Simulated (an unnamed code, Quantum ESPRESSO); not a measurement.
## LiSc (Pm-3m): what goes wrong in a phonon run

Aim: a sound run on LiSc (Pm-3m), then inputs with one fault each.

Calculated with Quantum ESPRESSO 7.5; DFT PBE, scalar-relativistic, plane waves, SSSP efficiency pseudopotentials.

The structure was built from a prototype and need not be the compound's stable phase.

**1. Set-up**

Symmetry: Pm-3m, No. 221, cubic system. The conventional cell has a = 3.486 Å, b = 3.486 Å, c = 3.486 Å, α = 90.00°, β = 90.00°, γ = 90.00°. Sc has 8 Li at 3.02 Å nearest. Li has 8 Sc at 3.02 Å nearest. Farther neighbours are not listed.

**2. Ground state**

The response is built on this ground state, so it is converged far tighter than an energy would need. Occupations are smeared.

scf.in reads:

```
&CONTROL
  calculation = 'scf'
  prefix      = 'x'
  outdir      = './tmp'
  pseudo_dir  = './pseudo'
  tprnfor     = .true.
  tstress     = .true.
/
&SYSTEM
  ibrav       = 1
  celldm(1)   = 6.58758139
  nat         = 2
  ntyp        = 2
  ecutwfc     = 60.0
  ecutrho     = 480.0
  occupations = 'smearing'
  smearing    = 'mv'
  degauss     = 0.02
/
&ELECTRONS
  conv_thr         = 1.0d-12
  mixing_beta      = 0.7
  electron_maxstep = 100
/
ATOMIC_SPECIES
 Sc     44.9559  Sc.upf
 Li      6.9400  Li.upf
ATOMIC_POSITIONS crystal
 Sc     0.500000000   0.500000000   0.500000000
 Li     0.000000000   0.000000000   0.000000000
K_POINTS automatic
 10 10 10 0 0 0
```

Started as:

```
OMP_NUM_THREADS=1 mpirun -n 4 pw.x -nk 4 -in scf.in > scf.out
```

The log of the run:

```text
[banners, grids, parts of the stress and lines that vanish by symmetry left out]
Program PWSCF v.7.5
     bravais-lattice index     =            1
     lattice parameter (alat)  =       6.5876  a.u.
[...]
kinetic-energy cutoff     =      60.0000  Ry
     charge density cutoff     =     480.0000  Ry
     scf convergence threshold =      1.0E-12
[...]
Exchange-correlation=  SLA  PW   PBX  PBC
                           (   1   4   3   4   0   0   0)
[...]
48 Sym. Ops., with inversion, found
[...]
number of k points=    56  Marzari-Vanderbilt smearing, width (Ry)=  0.0200
[...]
End of self-consistent calculation
[...]
the Fermi energy is     6.0213 ev
!    total energy              =    -106.30702575 Ry
[...]
convergence has been achieved in  11 iterations
[...]
atom    1 type  1   force =     0.00000000    0.00000000    0.00000000
     atom    2 type  2   force =     0.00000000    0.00000000    0.00000000
     Total force =     0.000000     Total SCF correction =     0.000000
[...]
total   stress  (Ry/bohr**3)                   (kbar)     P=        0.08
[...]
XML data file, charge density, pseudopotentials, collected wavefunctions

   JOB DONE.
```

The job ended after 8.9 s (4 MPI ranks of Arm Neoverse V1, shared host).

Numbers from this step:

| Quantity | Value |
| --- | --- |
| volume per atom | 21.18 Å³ |
| pressure | 0.008 GPa |
| gap on the k-mesh | 0 eV |

The cell stands at 0.008 GPa, close enough for phonons.

**3. Zone-centre response**

At q = 0 one unit cell holds all displacements; symmetry groups them into irreducible representations that are solved one by one. With smeared occupations no response to a homogeneous field can be asked.

ph.in reads:

```
phonons
&INPUTPH
  prefix       = 'x'
  outdir       = './tmp'
  fildyn       = 'g.dyn'
  tr2_ph       = 1.0d-18
  alpha_mix(1) = 0.4
  nmix_ph      = 8
/
0.000000000 0.000000000 0.000000000
```

Started as:

```
OMP_NUM_THREADS=1 mpirun -n 4 ph.x -nk 4 -in ph.in > ph.out
```

The log of the run:

```text
[banners, grids, parts of the stress and lines that vanish by symmetry left out]
[banner, memory and clock lines left out]
Program PHONON v.7.5

     ./tmp/x.save/

     IMPORTANT: XC functional enforced from input :
     Exchange-correlation= PBE
                           (   1   4   3   4   0   0   0)
     Any further DFT definition will be discarded
     Please, verify this is what you really want

     G-vector sticks info

     Reading collected, re-writing distributed wavefunctions in ./tmp/

     Number and degeneracy of irreps per q-point
       N         xq(1)         xq(2)         xq(3)   N irreps
       1   0.000000000   0.000000000   0.000000000       2
        3   3

     Calculation of q =    0.0000000   0.0000000   0.0000000

     phonons

     bravais-lattice index     =            1
     lattice parameter (alat)  =       6.5876  a.u.
     unit-cell volume          =     285.8762 (a.u.)^3
     number of atoms/cell      =            2
     number of atomic types    =            2
     kinetic-energy cut-off    =      60.0000  Ry
     charge density cut-off    =     480.0000  Ry
     convergence threshold     =      1.0E-18
     beta                      =       0.4000
     number of iterations used =            8
     Exchange-correlation= PBE
                           (   1   4   3   4   0   0   0)

     celldm(1)=    6.58758  celldm(2)=    0.00000  celldm(3)=    0.00000
     celldm(4)=    0.00000  celldm(5)=    0.00000  celldm(6)=    0.00000

     crystal axes: (cart. coord. in units of alat)
               a(1) = (  1.0000  0.0000  0.0000 )
               a(2) = (  0.0000  1.0000  0.0000 )
               a(3) = (  0.0000  0.0000  1.0000 )

     reciprocal axes: (cart. coord. in units 2 pi/alat)
               b(1) = (  1.0000  0.0000  0.0000 )
               b(2) = (  0.0000  1.0000  0.0000 )
               b(3) = (  0.0000  0.0000  1.0000 )

     Atoms inside the unit cell:

     Cartesian axes

     site n.  atom      mass           positions (alat units)
        1  Sc     44.9559   tau(    1) = (    0.50000    0.50000    0.50000  )
        2  Li      6.9400   tau(    2) = (    0.00000    0.00000    0.00000  )

     Computing dynamical matrix for
                    q = (   0.0000000   0.0000000   0.0000000 )

     49 Sym.Ops. (with q -> -q+G )

     G cutoff =  527.6349  (  50685 G-vectors)     FFT grid: ( 45, 45, 45)
     G cutoff =  263.8174  (  17845 G-vectors)  smooth grid: ( 36, 36, 36)

     number of k points=    56  Marzari-Vanderbilt smearing, width (Ry)=  0.0200
                       cart. coord. in units 2pi/alat
        k(    1) = (   0.0000000   0.0000000   0.0000000), wk =   0.0020000
        k(    2) = (   0.0000000   0.0000000   0.1000000), wk =   0.0120000
        k(    3) = (   0.0000000   0.0000000   0.2000000), wk =   0.0120000
        [... further k-points left out ...]

     PseudoPot. # 1 for Sc read from file:
     ./pseudo/Sc.upf
     Pseudo is Norm-conserving, Zval = 11.0
     Using radial grid of 1662 points,  6 beta functions with:
                l(1) =   0
                l(2) =   0
                l(3) =   1
                l(4) =   1
                l(5) =   2
                l(6) =   2

     PseudoPot. # 2 for Li read from file:
     ./pseudo/Li.upf
     Pseudo is Ultrasoft, Zval =  3.0
     Using radial grid of  751 points,  5 beta functions with:
                l(1) =   0
                l(2) =   0
                l(3) =   0
                l(4) =   1
                l(5) =   1
     Q(r) pseudized with 10 coefficients,  rinner =    1.150   1.150   1.150

     Mode symmetry, O_h (m-3m)  point group:

     Atomic displacements:
     There are    2 irreducible representations

     Representation     1      3 modes -  To be done

     Representation     2      3 modes -  To be done

     Alpha used in Ewald sum =   2.8000

     Representation #   1 modes #   1   2   3

     Self-consistent Calculation
      thresh= 1.000E-02 alpha_mix =  0.400 |ddv_scf|^2 =  7.483E-08
      thresh= 2.735E-05 alpha_mix =  0.400 |ddv_scf|^2 =  1.505E-08
      thresh= 1.227E-05 alpha_mix =  0.400 |ddv_scf|^2 =  9.923E-10
      thresh= 3.150E-06 alpha_mix =  0.400 |ddv_scf|^2 =  3.360E-11
      thresh= 5.797E-07 alpha_mix =  0.400 |ddv_scf|^2 =  5.238E-13
      thresh= 7.237E-08 alpha_mix =  0.400 |ddv_scf|^2 =  7.318E-14
      thresh= 2.705E-08 alpha_mix =  0.400 |ddv_scf|^2 =  4.613E-16
      thresh= 2.148E-09 alpha_mix =  0.400 |ddv_scf|^2 =  3.204E-18
      thresh= 1.790E-10 alpha_mix =  0.400 |ddv_scf|^2 =  2.186E-19

     End of self-consistent calculation

     Convergence has been achieved

     Representation #   2 modes #   4   5   6

     Self-consistent Calculation
      thresh= 1.000E-02 alpha_mix =  0.400 |ddv_scf|^2 =  1.396E-06
      thresh= 1.181E-04 alpha_mix =  0.400 |ddv_scf|^2 =  4.572E-08
      thresh= 2.138E-05 alpha_mix =  0.400 |ddv_scf|^2 =  7.740E-10
      thresh= 2.782E-06 alpha_mix =  0.400 |ddv_scf|^2 =  1.237E-11
      thresh= 3.517E-07 alpha_mix =  0.400 |ddv_scf|^2 =  1.582E-12
      thresh= 1.258E-07 alpha_mix =  0.400 |ddv_scf|^2 =  6.613E-14
      thresh= 2.571E-08 alpha_mix =  0.400 |ddv_scf|^2 =  4.567E-16
      thresh= 2.137E-09 alpha_mix =  0.400 |ddv_scf|^2 =  5.677E-17
      thresh= 7.535E-10 alpha_mix =  0.400 |ddv_scf|^2 =  2.049E-19

     End of self-consistent calculation

     Convergence has been achieved

     Number of q in the star =    1
     List of q in the star:
          1   0.000000000   0.000000000   0.000000000

     Diagonalizing the dynamical matrix

     q = (    0.000000000   0.000000000   0.000000000 )

 **************************************************************************
     freq (    1) =      -0.160531 [THz] =      -5.354742 [cm-1]
     freq (    2) =      -0.160531 [THz] =      -5.354742 [cm-1]
     freq (    3) =      -0.160531 [THz] =      -5.354742 [cm-1]
     freq (    4) =      10.730094 [THz] =     357.917400 [cm-1]
     freq (    5) =      10.730094 [THz] =     357.917400 [cm-1]
     freq (    6) =      10.730094 [THz] =     357.917400 [cm-1]
 **************************************************************************

     Mode symmetry, O_h (m-3m)  point group:

     freq (   1-   3) =         -5.4  [cm-1]   --> T_1u G_15  G_4- I
     freq (   4-   6) =        357.9  [cm-1]   --> T_1u G_15  G_4- I
```

Elapsed: 1.9 min, on 4 MPI ranks; 7.4 min of CPU time.

This step gave:

```
largest acoustic frequency at the zone centre before the sum rule : -5.35 cm⁻¹
highest optical zone-centre mode (no LO-TO term)                  : 357.9 cm⁻¹
lowest optical zone-centre mode                                   : 357.9 cm⁻¹
```

The acoustic modes at Γ come out as far as 5.3 cm⁻¹ from zero, where they should vanish, a small numerical error.

**4. Self-consistent run for the response: a misspelt card**

scf.in: that of step 2 with these lines changed.

```diff
@@ -20,5 +20,5 @@
 &ELECTRONS
-  conv_thr         = 1.0d-12
+  conv_thr         = 1.0d-10
   mixing_beta      = 0.7
-  electron_maxstep = 100
+  electron_maxstep = 60
 /
@@ -27,3 +27,3 @@
  Li      6.9400  Li.upf
-ATOMIC_POSITIONS crystal
+ATOMIC_POSITION crystal
  Sc     0.500000000   0.500000000   0.500000000
```

Started as:

```
OMP_NUM_THREADS=1 mpirun -n 4 pw.x -nk 4 -in scf.in > scf.out
```

The log of the run:

```text
[banner, memory and clock lines left out]
Program PWSCF v.7.5

Warning: card ATOMIC_POSITION CRYSTAL ignored
Warning: card  SC     0.500000000   0.500000000   0.500000000 ignored
Warning: card  LI     0.000000000   0.000000000   0.000000000 ignored

 %%%%%%%%%%%%%%%%%%%%%%%%%%%%%%%%%%%%%%%%%%%%%%%%%%%%%%%%%%%%%%%%%%%%%%%%%%%%%%
     Error in routine pos_iosys (1):
     atomic position info missing
 %%%%%%%%%%%%%%%%%%%%%%%%%%%%%%%%%%%%%%%%%%%%%%%%%%%%%%%%%%%%%%%%%%%%%%%%%%%%%%

     stopping ...
[abort message of the MPI launcher left out]
[abort message of the MPI launcher left out]
```

The job ended after 0.57 s (4 MPI ranks).

The program refused the input: “Error in routine pos_iosys (1): atomic position info missing”.

The fault: a misspelt card.

Card names are matched letter by letter.

**5. Ground state: one k-point**

A fault is put into the input on purpose.

scf.in: that of step 4 with these lines changed.

```diff
@@ -27,3 +27,3 @@
  Li      6.9400  Li.upf
-ATOMIC_POSITION crystal
+ATOMIC_POSITIONS crystal
  Sc     0.500000000   0.500000000   0.500000000
@@ -31,2 +31,2 @@
 K_POINTS automatic
- 10 10 10 0 0 0
+ 1 1 1 0 0 0
```

Started as:

```
OMP_NUM_THREADS=1 mpirun -n 4 pw.x -nk 1 -in scf.in > scf.out
```

The log of the run:

```text
[banners, grids, parts of the stress and lines that vanish by symmetry left out]
[banner, memory and clock lines left out]
Program PWSCF v.7.5

[...]
kinetic-energy cutoff     =      60.0000  Ry
     charge density cutoff     =     480.0000  Ry
     scf convergence threshold =      1.0E-10
[...]
Exchange-correlation=  SLA  PW   PBX  PBC
                           (   1   4   3   4   0   0   0)
[...]
48 Sym. Ops., with inversion, found
[...]
number of k points=     1  Marzari-Vanderbilt smearing, width (Ry)=  0.0200
[...]
End of self-consistent calculation
[...]
the Fermi energy is     7.0504 ev
!    total energy              =    -106.56019602 Ry
[...]
convergence has been achieved in  11 iterations
[...]
atom    1 type  1   force =     0.00000000    0.00000000    0.00000000
     atom    2 type  2   force =     0.00000000    0.00000000    0.00000000
     Total force =     0.000000     Total SCF correction =     0.000000
[...]
total   stress  (Ry/bohr**3)                   (kbar)     P=      -54.50
[...]
XML data file, charge density, pseudopotentials, collected wavefunctions
```

Elapsed: 1.3 s, on 4 MPI ranks.

The program raised no error, yet the settings are not those of a careful run.

The fault: one k-point; the pressure is -5.45 GPa against 0.008 GPa in the sound run.

One point can't stand for the zone of a small cell; the mesh has to be converged.

(Part 1 of 2 ends here.)

[Host names and launcher messages were left out of these logs when they were recorded.]

[Logs are printed without paths, hosts, clocks, repeated set-up lines and the standing remarks that a program may print on its own settings, such as how far it seeks lower states.]

[Hosts, paths, dates, database ids (printed as entryN), source tags and the programs' standing remarks are cut or masked in the printed files.]
